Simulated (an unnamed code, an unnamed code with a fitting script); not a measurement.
# Mesh, cutoff and frequencies in RPA: Diamond (Fd-3m, 2 atoms a cell)

How far must mesh and response cutoff go for RPA on Diamond (Fd-3m, 2 atoms a cell)?

Program: the unnamed code. Level of theory: EXX+RPA on LDA, plane waves, norm-conserving pseudopotentials. Results are calculated unless marked as measured.

## (1) Starting point

It takes space group Fd-3m (No. 227, cubic). Conventional cell: a = 3.567 Å, b = 3.567 Å, c = 3.567 Å, α = 90.00°, β = 90.00°, γ = 90.00°. C has 4 C at 1.54 Å nearest.

The cell and positions come from the Crystallography Open Database and are kept as given unless a step says otherwise. The program's search for lower electronic states was switched off, so nothing shows that the state found is the lowest.

## (2) Base settings, 5×5×5 mesh, cutoffs to 160 eV, 52 empty bands

The RPA correlation energy is summed at several response cutoffs, since it converges slowly from above.

input.yaml reads:

```yaml
crystal:
  lattice:
    - [0.0, 1.78337, 1.78337]
    - [1.78337, 0.0, 1.78337]
    - [1.78337, 1.78337, 0.0]
  atoms:
    - { symbol: C, position: [0.5, 0.5, 0.5] }
    - { symbol: C, position: [0.75, 0.75, 0.75] }
kpoints:
  mp_grid: { grid: [5, 5, 5] }
hamiltonian:
  xc: lda
  pseudopotentials: { kind: nc, xc_functional: pbe }
scf:
  occupations: { method: fixed }
  lower_state_search: "off"
  convergence: { dr2_threshold: 1.0e-09 }
output:
  rpa_energy:
    ecut_chi_ladder: [96, 112, 128, 144, 160]
    long_wavelength: optical_limit
    n_empty_bands: 52
basis:
  ecutwfc: 1115.666836
  xc_grid: 3
```

The run is started by

```
$ dft run input.yaml --threads 4 --pin off --max-ram 18432MiB --backend cpu --events-out ev --progress --plain --runs-dir out
```

What it wrote:

```text
Engine: dft, aarch64-unknown-linux-gnu
Pseudopotentials: kind: nc
Pseudopotential: C, nc, valence charge 4, recommended cutoff 1115.666836 eV (normal), C.nc.paw
Functional definition: SPW92
  exchange = slater_x
  correlation = pw_c
Crystal: 2 atoms, lattice volume = 11.344 Å³
Basis set: ecut = 1115.666836 eV, 941 PW (Γ), exchange–correlation on 90×90×90 points (27 copies of the dense FFT grid, shifted against one another)
Bands: 8, of which v1, the nominal top of the filled ones, is band 4 counted from 1 (3 counted from 0)
Symmetry: 48 space group operations
Space group: Fd-3m (ITA 227), of the structure as read, at distance tolerance 2.2e-5 Å
k-points: 10 of 125
Non-local potential: C, projectors of the file, l = 0: 2, l = 1: 2
Initial density: superposition of atomic densities (chi_scale 0.1, normalization cell)
Initial wavefunctions: pseudopotential atomic-orbital guess
Functional: x = slater, c = lda
SCF iter   1: F=—  HF=-327.726970 eV  |F-HF|=—  |Δ(HF+E_count)|=         —  Δρ=1.40e-1  dr2=1.54e0  ethr=3.10e-3  ⟨swp⟩=5.5  Hψ=555  notcnv=0  defer=16
preconditioner: auto → none  [insulator: Δε(μ)=4.797 eV  Ē_g=19.645 eV  n_scr=0 (ndim 8)  ℏωp=31.2 eV  f_vac=0.000  ε∞_Penn≈3.5]
SCF iter   2: F=—  HF=-327.122568 eV  |F-HF|=—  |Δ(HF+E_count)|=   6.04e-1  Δρ=5.33e-2  dr2=1.97e-1  ethr=3.10e-3  ⟨swp⟩=2.8  Hψ=223  notcnv=0  defer=15
SCF iter   3: F=—  HF=-327.046373 eV  |F-HF|=—  |Δ(HF+E_count)|=   7.62e-2  Δρ=5.88e-3  dr2=1.12e-3  ethr=2.46e-3  ⟨swp⟩=3.6  Hψ=155  notcnv=0  defer=18
SCF iter   4: F=—  HF=-327.046214 eV  |F-HF|=—  |Δ(HF+E_count)|=   1.59e-4  Δρ=1.24e-4  dr2=4.38e-7  ethr=1.40e-5  ⟨swp⟩=2.0  Hψ=102  notcnv=0  defer=18
SCF iter   5: F=—  HF=-327.046218 eV  |F-HF|=—  |Δ(HF+E_count)|=   4.45e-6  Δρ=7.38e-5  dr2=1.30e-7  ethr=5.47e-9  ⟨swp⟩=3.2  Hψ=145  notcnv=0  defer=16
SCF iter   6: F=—  HF=-327.046218 eV  |F-HF|=—  |Δ(HF+E_count)|=  5.52e-10  Δρ=3.63e-5  dr2=3.48e-8  ethr=1.63e-9  ⟨swp⟩=2.0  Hψ=111  notcnv=0  defer=16
SCF iter   7: F=—  HF=-327.046218 eV  |F-HF|=—  |Δ(HF+E_count)|=   4.02e-9  Δρ=1.71e-5  dr2=7.67e-9  ethr=4.35e-10  ⟨swp⟩=1.0  Hψ=80  notcnv=0  defer=16
SCF iter   8: F=-327.046218 eV  HF=-327.046218 eV  |F-HF|=6.53e-11  |Δ(HF+E_count)|=   1.08e-9  Δρ=3.66e-6  dr2=3.50e-10  ethr=1.25e-11  ⟨swp⟩=4.1  Hψ=358  notcnv=0
SCF 1 converged in 8 iterations: F = -327.046218 eV  dr2 = 3.50e-10
NSCF: frozen V_eff on 10 k-points
EXX+RPA screening: q 1/10 (q-point 5)
EXX+RPA screening: q 2/10 (q-point 6)
EXX+RPA screening: q 3/10 (q-point 10)
EXX+RPA screening: q 4/10 (q-point 7)
EXX+RPA screening: q 5/10 (q-point 9)
EXX+RPA screening: q 6/10 (q-point 2)
EXX+RPA screening: q 7/10 (q-point 3)
EXX+RPA screening: q 8/10 (q-point 4)
EXX+RPA screening: q 9/10 (q-point 8)
EXX+RPA screening: q 10/10 (q-point 1)
NSCF: frozen V_eff on 1 k-points
NSCF: frozen V_eff on 1 k-points
[...]
SCF converged after 8 iterations
Free energy (F): -327.046218 eV
Harris-Foulkes:  -327.046218 eV  (|F-HF|=6.53e-11)
Internal energy: -327.046218 eV  (E = F + TS)
E sigma→0 (E₀):  -327.046218 eV
Fermi energy:    13.329724 eV
--- Per-component energies (eV) ---
  E_band       = 34.255305
  E_kinetic    = 230.877010
  E_local      = -118.399457  (includes V_loc(G=0)·N_el)
  E_nonlocal   = -0.159725
  E_hartree    = 25.874369
  E_xc         = -117.277053
  E_vxc        = -129.811182  (∫ρ·V_xc dr)
  E_ewald      = -347.961363
  E_smearing   = -0.000000  (= −TS)
  E_closure    = 0.000000  (closes the sum)
  Σ components = -327.046218   (vs F -327.046218, Δ=0.00e0)
--- Band table (eV; the first three rows and the last of 10) ---
  k-point 0: bands = ["-8.2998", "13.3297", "13.3297", "13.3297", "18.8628", "18.8628", "18.8628", "26.5689"]
  k-point 1: bands = ["-7.1915", "8.3891", "11.9950", "11.9950", "20.5886", "20.5886", "20.9857", "27.4459"]
  k-point 2: bands = ["-4.0016", "1.7973", "10.6887", "10.6887", "21.6649", "21.6649", "21.9600", "28.6519"]
  k-point 9: bands = ["-1.3143", "3.1062", "4.8917", "6.8543", "22.1358", "22.9398", "25.0179", "28.4140"]
--- EXX+RPA: 5×5×5 mesh (10 irreducible q, 455/1250 k–q pairs), 56 bands' worth read of 61 solved (the sum completed by the states above those read; Γ's head and wings end at those read), 4 occupied, 11 to 12 frequency nodes, the response taken to reach 688.7 eV, pair-density box ratio 4, q→0 included in E_x (Coulomb truncated on the Wigner–Seitz cell) and E_c (k·p head, wings) ---
  smallest occupied→empty transition 3.936e0 eV, smallest direct gap 5.533e0 eV
  indirect gap at most 3.936e0 eV, over 10 k-points of the mesh
  bands read: the sum over 56 bands ends inside a degenerate multiplet in 3 slots, whose members it reads at an even weight; the widest, k=0: bands 55 to 57 (counted from 1) at 2/3 each
  E_x                     =       -86.877084 eV
  E_xc[n_v+n_c], E_xc[n_v] =      -117.277052, -96.075759 eV (parent functional, the pass's orbitals; any nonlocal part keeps n_c)
  E_c ladder  E_cut^χ (eV)   ⟨N_G⟩      E_cut^sphere (eV)      E_c (eV)
                   96.00       23.8             94.86        -11.230528
                  112.00       30.7            112.44        -11.860025
                  128.00       37.2            127.67        -12.261105
                  144.00       44.8            144.64        -12.607000
                  160.00       51.4            158.47        -12.831311
  E_c(E_cut→∞)            =       -14.187389 ± 0.039754 eV  (E_cut^-3/2 fit over 5 rungs)
  S(q), 6 of 9 wave vectors   |q| (1/Å)       S_0(q)   S_0 (bands read)   S_RPA(q)   (top rung; structure_factors; the frequency nodes sum S_0 to within 4.2e-9)
    ( 0.0000,  0.0000,  0.2000)    0.61024     0.077566           0.077382   0.037167
    ( 0.0000,  0.2000,  0.2000)    0.70464     0.102140           0.101893   0.049418
    ( 0.0000,  0.2000, -0.2000)    0.99651     0.177792           0.177276   0.094760
    ( 0.0000,  0.2000,  0.4000)    1.16852     0.227970           0.227246   0.127158
    ( 0.0000,  0.0000,  0.4000)    1.22048     0.235055           0.234255   0.135832
    ( 0.0000,  0.4000,  0.4000)    1.40928     0.302017           0.300931   0.178327
  core–valence xc dropped  : E_EXX =      -296.646251 eV   E_EXX+RPA =      -310.833640 eV
  core–valence xc semilocal: E_EXX =      -317.847543 eV   E_EXX+RPA =      -332.034932 eV
```

Run time: 2.9 s. Hardware: 4 threads of Arm Neoverse V1, shared host; peak memory 0.29 GiB; 9.7 s of CPU time.

Numbers from this step:

| Item | Value |
| --- | --- |
| exact exchange energy | -86.8771 eV |
| RPA correlation energy | -14.19 eV |

Extrapolated from these cutoffs, the correlation energy is -7.09 eV per atom (fit error 0.02); such a limit moves with the range of cutoffs.

RPA ladder, by row:

```
response cutoff (eV)  mean plane waves  sphere-equivalent cutoff (eV)  correlation energy (eV)
                  96              23.8                          94.86                   -11.23
                 112             30.71                          112.4                   -11.86
                 128             37.16                          127.7                   -12.26
                 144             44.81                          144.6                   -12.61
                 160             51.38                          158.5                   -12.83
```

## (3) Base settings, 5×5×5 mesh, cutoffs to 160 eV, 54 empty bands, volume +5 %

The cell differs from the one that the last finished run ended in (a 2.522 → 2.563 Å, b 2.522 → 2.563 Å, c 2.522 → 2.563 Å).

input.yaml, the sections that differ from step 2:

```yaml
crystal:
  lattice:
    - [0.0, 1.8126107709, 1.8126107709]
    - [1.8126107709, 0.0, 1.8126107709]
    - [1.8126107709, 1.8126107709, 0.0]
  atoms:
    - { symbol: C, position: [0.5, 0.5, 0.5] }
    - { symbol: C, position: [0.75, 0.75, 0.75] }
output:
  rpa_energy:
    ecut_chi_ladder: [96, 112, 128, 144, 160]
    long_wavelength: optical_limit
    n_empty_bands: 54
# kpoints, hamiltonian, scf, basis: as in step 2
```

What it wrote:

```text
[...]
Crystal: 2 atoms, lattice volume = 11.911 Å³
Basis set: ecut = 1115.666836 eV, 965 PW (Γ), exchange–correlation on 90×90×90 points (27 copies of the dense FFT grid, shifted against one another)
Bands: 8, of which v1, the nominal top of the filled ones, is band 4 counted from 1 (3 counted from 0)
Symmetry: 48 space group operations
[...]
k-points: 10 of 125
[...]
( 0.0000,  0.2000, -0.2000)    0.98044     0.177300           0.176805   0.093953
    ( 0.0000,  0.2000,  0.4000)    1.14967     0.227342           0.226647   0.126088
    ( 0.0000,  0.0000,  0.4000)    1.20079     0.234258           0.233484   0.134621
    ( 0.0000,  0.4000,  0.4000)    1.38655     0.301219           0.300176   0.176858
  core–valence xc dropped  : E_EXX =      -296.642315 eV   E_EXX+RPA =      -310.895447 eV
  core–valence xc semilocal: E_EXX =      -317.766810 eV   E_EXX+RPA =      -332.019942 eV
[key lines of the parts left out:]
SCF converged after 8 iterations
Free energy (F): -326.992774 eV
Fermi energy:    12.462039 eV
```

Wall time 3.1 s (4 threads); peak memory 0.29 GiB.

This step gave:

* exact exchange energy: -85.7676 eV
* RPA correlation energy: -14.25 eV

Extrapolated from these cutoffs, the correlation energy is -7.13 eV per atom (fit error 0.02); such a limit moves with the range of cutoffs.

RPA ladder, by row:

```csv
response cutoff (eV),mean plane waves,sphere-equivalent cutoff (eV),correlation energy (eV)
96,25.14,95.25,-11.35
112,32.12,112.1,-11.95
128,39.27,128.2,-12.37
144,46.54,143.6,-12.67
160,54.84,160.2,-12.94
```

## (4) Response cutoff, 5×5×5 mesh, cutoffs to 90 eV, 21 empty bands

input.yaml, the sections that differ from step 3:

```yaml
crystal:
  lattice:
    - [0.0, 1.78337, 1.78337]
    - [1.78337, 0.0, 1.78337]
    - [1.78337, 1.78337, 0.0]
  atoms:
    - { symbol: C, position: [0.5, 0.5, 0.5] }
    - { symbol: C, position: [0.75, 0.75, 0.75] }
output:
  rpa_energy:
    ecut_chi_ladder: [54, 63, 72, 81, 90]
    long_wavelength: optical_limit
    n_empty_bands: 21
# kpoints, hamiltonian, scf, basis: as in step 3
```

What it wrote:

```text
[...]
Crystal: 2 atoms, lattice volume = 11.344 Å³
Basis set: ecut = 1115.666836 eV, 941 PW (Γ), exchange–correlation on 90×90×90 points (27 copies of the dense FFT grid, shifted against one another)
Bands: 8, of which v1, the nominal top of the filled ones, is band 4 counted from 1 (3 counted from 0)
Symmetry: 48 space group operations
[...]
k-points: 10 of 125
[...]
( 0.0000,  0.2000, -0.2000)    0.99651     0.177792           0.175629   0.095088
    ( 0.0000,  0.2000,  0.4000)    1.16852     0.227970           0.224886   0.127518
    ( 0.0000,  0.0000,  0.4000)    1.22048     0.235055           0.231772   0.136116
    ( 0.0000,  0.4000,  0.4000)    1.40928     0.302017           0.297115   0.178627
  core–valence xc dropped  : E_EXX =      -296.646251 eV   E_EXX+RPA =      -309.606799 eV
  core–valence xc semilocal: E_EXX =      -317.847543 eV   E_EXX+RPA =      -330.808091 eV
[key lines of the parts left out:]
SCF converged after 8 iterations
Free energy (F): -327.046218 eV
Fermi energy:    13.329724 eV
```

It took 2 s on 4 threads; peak memory 0.23 GiB; 6.9 s of CPU time.

This step gave:

```yaml
exact_exchange_energy: -86.8771 eV
rpa_correlation_energy: -12.96 eV
```

Extrapolated from these cutoffs, the correlation energy is -6.48 eV per atom (fit error 0.08); such a limit moves with the range of cutoffs.

## (5) Response cutoff, 5×5×5 mesh, cutoffs to 90 eV, 23 empty bands, volume +5 %

input.yaml, the sections that differ from step 4:

```yaml
crystal:
  lattice:
    - [0.0, 1.8126107709, 1.8126107709]
    - [1.8126107709, 0.0, 1.8126107709]
    - [1.8126107709, 1.8126107709, 0.0]
  atoms:
    - { symbol: C, position: [0.5, 0.5, 0.5] }
    - { symbol: C, position: [0.75, 0.75, 0.75] }
output:
  rpa_energy:
    ecut_chi_ladder: [54, 63, 72, 81, 90]
    long_wavelength: optical_limit
    n_empty_bands: 23
# kpoints, hamiltonian, scf, basis: as in step 4
```

What it wrote:

```text
[...]
Crystal: 2 atoms, lattice volume = 11.911 Å³
Basis set: ecut = 1115.666836 eV, 965 PW (Γ), exchange–correlation on 90×90×90 points (27 copies of the dense FFT grid, shifted against one another)
Bands: 8, of which v1, the nominal top of the filled ones, is band 4 counted from 1 (3 counted from 0)
Symmetry: 48 space group operations
[...]
k-points: 10 of 125
[...]
( 0.0000,  0.2000, -0.2000)    0.98044     0.177300           0.175344   0.094296
    ( 0.0000,  0.2000,  0.4000)    1.14967     0.227342           0.224580   0.126381
    ( 0.0000,  0.0000,  0.4000)    1.20079     0.234258           0.231317   0.134824
    ( 0.0000,  0.4000,  0.4000)    1.38655     0.301219           0.296902   0.177173
  core–valence xc dropped  : E_EXX =      -296.642315 eV   E_EXX+RPA =      -309.785116 eV
  core–valence xc semilocal: E_EXX =      -317.766810 eV   E_EXX+RPA =      -330.909610 eV
[key lines of the parts left out:]
SCF converged after 8 iterations
Free energy (F): -326.992774 eV
Fermi energy:    12.462039 eV
```

The job ended after 2.1 s (4 threads; peak memory 0.23 GiB).

Numbers from this step:

```
exact exchange energy  : -85.7676 eV
RPA correlation energy : -13.14 eV
```

Extrapolated from these cutoffs, the correlation energy is -6.57 eV per atom (fit error 0.08); such a limit moves with the range of cutoffs.

## (6) Response cutoff, 5×5×5 mesh, cutoffs to 240 eV, 95 empty bands

input.yaml, the sections that differ from step 5:

```yaml
crystal:
  lattice:
    - [0.0, 1.78337, 1.78337]
    - [1.78337, 0.0, 1.78337]
    - [1.78337, 1.78337, 0.0]
  atoms:
    - { symbol: C, position: [0.5, 0.5, 0.5] }
    - { symbol: C, position: [0.75, 0.75, 0.75] }
output:
  rpa_energy:
    ecut_chi_ladder: [144, 168, 192, 216, 240]
    long_wavelength: optical_limit
    n_empty_bands: 95
# kpoints, hamiltonian, scf, basis: as in step 5
```

What it wrote:

```text
[...]
Crystal: 2 atoms, lattice volume = 11.344 Å³
Basis set: ecut = 1115.666836 eV, 941 PW (Γ), exchange–correlation on 90×90×90 points (27 copies of the dense FFT grid, shifted against one another)
Bands: 8, of which v1, the nominal top of the filled ones, is band 4 counted from 1 (3 counted from 0)
Symmetry: 48 space group operations
[...]
k-points: 10 of 125
[...]
( 0.0000,  0.2000, -0.2000)    0.99651     0.177792           0.177629   0.094677
    ( 0.0000,  0.2000,  0.4000)    1.16852     0.227970           0.227738   0.127054
    ( 0.0000,  0.0000,  0.4000)    1.22048     0.235055           0.234796   0.135688
    ( 0.0000,  0.4000,  0.4000)    1.40928     0.302017           0.301662   0.178239
  core–valence xc dropped  : E_EXX =      -296.646251 eV   E_EXX+RPA =      -311.053399 eV
  core–valence xc semilocal: E_EXX =      -317.847543 eV   E_EXX+RPA =      -332.254691 eV
[key lines of the parts left out:]
SCF converged after 8 iterations
Free energy (F): -327.046218 eV
Fermi energy:    13.329724 eV
```

Run time: 4.6 s. Hardware: 4 threads; peak memory 0.32 GiB.

Numbers from this step:

| Quantity | Value |
| --- | --- |
| exact exchange energy | -86.8771 eV |
| RPA correlation energy | -14.41 eV |

Extrapolated from these cutoffs, the correlation energy is -7.20 eV per atom (fit error 0.00); such a limit moves with the range of cutoffs.

## (7) Response cutoff, 5×5×5 mesh, cutoffs to 240 eV, 100 empty bands, volume +5 %

input.yaml, the sections that differ from step 6:

```yaml
crystal:
  lattice:
    - [0.0, 1.8126107709, 1.8126107709]
    - [1.8126107709, 0.0, 1.8126107709]
    - [1.8126107709, 1.8126107709, 0.0]
  atoms:
    - { symbol: C, position: [0.5, 0.5, 0.5] }
    - { symbol: C, position: [0.75, 0.75, 0.75] }
output:
  rpa_energy:
    ecut_chi_ladder: [144, 168, 192, 216, 240]
    long_wavelength: optical_limit
    n_empty_bands: 100
# kpoints, hamiltonian, scf, basis: as in step 6
```

What it wrote:

```text
[...]
Crystal: 2 atoms, lattice volume = 11.911 Å³
Basis set: ecut = 1115.666836 eV, 965 PW (Γ), exchange–correlation on 90×90×90 points (27 copies of the dense FFT grid, shifted against one another)
Bands: 8, of which v1, the nominal top of the filled ones, is band 4 counted from 1 (3 counted from 0)
Symmetry: 48 space group operations
[...]
k-points: 10 of 125
[...]
( 0.0000,  0.2000, -0.2000)    0.98044     0.177300           0.177147   0.093867
    ( 0.0000,  0.2000,  0.4000)    1.14967     0.227342           0.227124   0.125980
    ( 0.0000,  0.0000,  0.4000)    1.20079     0.234258           0.234016   0.134524
    ( 0.0000,  0.4000,  0.4000)    1.38655     0.301219           0.300887   0.176749
  core–valence xc dropped  : E_EXX =      -296.642315 eV   E_EXX+RPA =      -311.089348 eV
  core–valence xc semilocal: E_EXX =      -317.766810 eV   E_EXX+RPA =      -332.213843 eV
[key lines of the parts left out:]
SCF converged after 8 iterations
Free energy (F): -326.992774 eV
Fermi energy:    12.462039 eV
```

The job ended after 5.3 s (4 threads; peak memory 0.32 GiB).

This step gave:

* exact exchange energy: -85.7676 eV
* RPA correlation energy: -14.45 eV

Extrapolated from these cutoffs, the correlation energy is -7.22 eV per atom (fit error 0.00); such a limit moves with the range of cutoffs.

## (8) Bands, 5×5×5 mesh, cutoffs to 160 eV, 12 empty bands

input.yaml, the sections that differ from step 7:

```yaml
crystal:
  lattice:
    - [0.0, 1.78337, 1.78337]
    - [1.78337, 0.0, 1.78337]
    - [1.78337, 1.78337, 0.0]
  atoms:
    - { symbol: C, position: [0.5, 0.5, 0.5] }
    - { symbol: C, position: [0.75, 0.75, 0.75] }
output:
  rpa_energy:
    ecut_chi_ladder: [96, 112, 128, 144, 160]
    long_wavelength: optical_limit
    n_empty_bands: 12
# kpoints, hamiltonian, scf, basis: as in step 7
```

What it wrote:

```text
[...]
Crystal: 2 atoms, lattice volume = 11.344 Å³
Basis set: ecut = 1115.666836 eV, 941 PW (Γ), exchange–correlation on 90×90×90 points (27 copies of the dense FFT grid, shifted against one another)
Bands: 8, of which v1, the nominal top of the filled ones, is band 4 counted from 1 (3 counted from 0)
Symmetry: 48 space group operations
[...]
k-points: 10 of 125
[...]
( 0.0000,  0.2000, -0.2000)    0.99651     0.177792           0.171957   0.094732
    ( 0.0000,  0.2000,  0.4000)    1.16852     0.227970           0.218948   0.127117
    ( 0.0000,  0.0000,  0.4000)    1.22048     0.235055           0.224604   0.135793
    ( 0.0000,  0.4000,  0.4000)    1.40928     0.302017           0.285966   0.178254
  core–valence xc dropped  : E_EXX =      -296.646251 eV   E_EXX+RPA =      -310.873635 eV
  core–valence xc semilocal: E_EXX =      -317.847543 eV   E_EXX+RPA =      -332.074928 eV
[key lines of the parts left out:]
SCF converged after 8 iterations
Free energy (F): -327.046218 eV
Fermi energy:    13.329724 eV
```

Wall time 2.1 s (4 threads); peak memory 0.28 GiB; 6.7 s of CPU time.

This step gave:

```
exact exchange energy  : -86.8771 eV
RPA correlation energy : -14.23 eV
```

Extrapolated from these cutoffs, the correlation energy is -7.11 eV per atom (fit error 0.02); such a limit moves with the range of cutoffs.

[end of part 1 of 4]

[Paths, hosts, dates, memory and timing lines, banners, echoed tables and standing remarks are left out of the program output.]

[Logs are printed without paths, hosts, clocks, repeated set-up lines and the standing remarks that a program may print on its own settings, such as how far it seeks lower states.]

[Runs of the session that timed out or met a known fault of the program may be left out.]

[Hosts, paths, dates, database ids (printed as entryN), source tags and the programs' standing remarks are cut or masked in the printed files.]
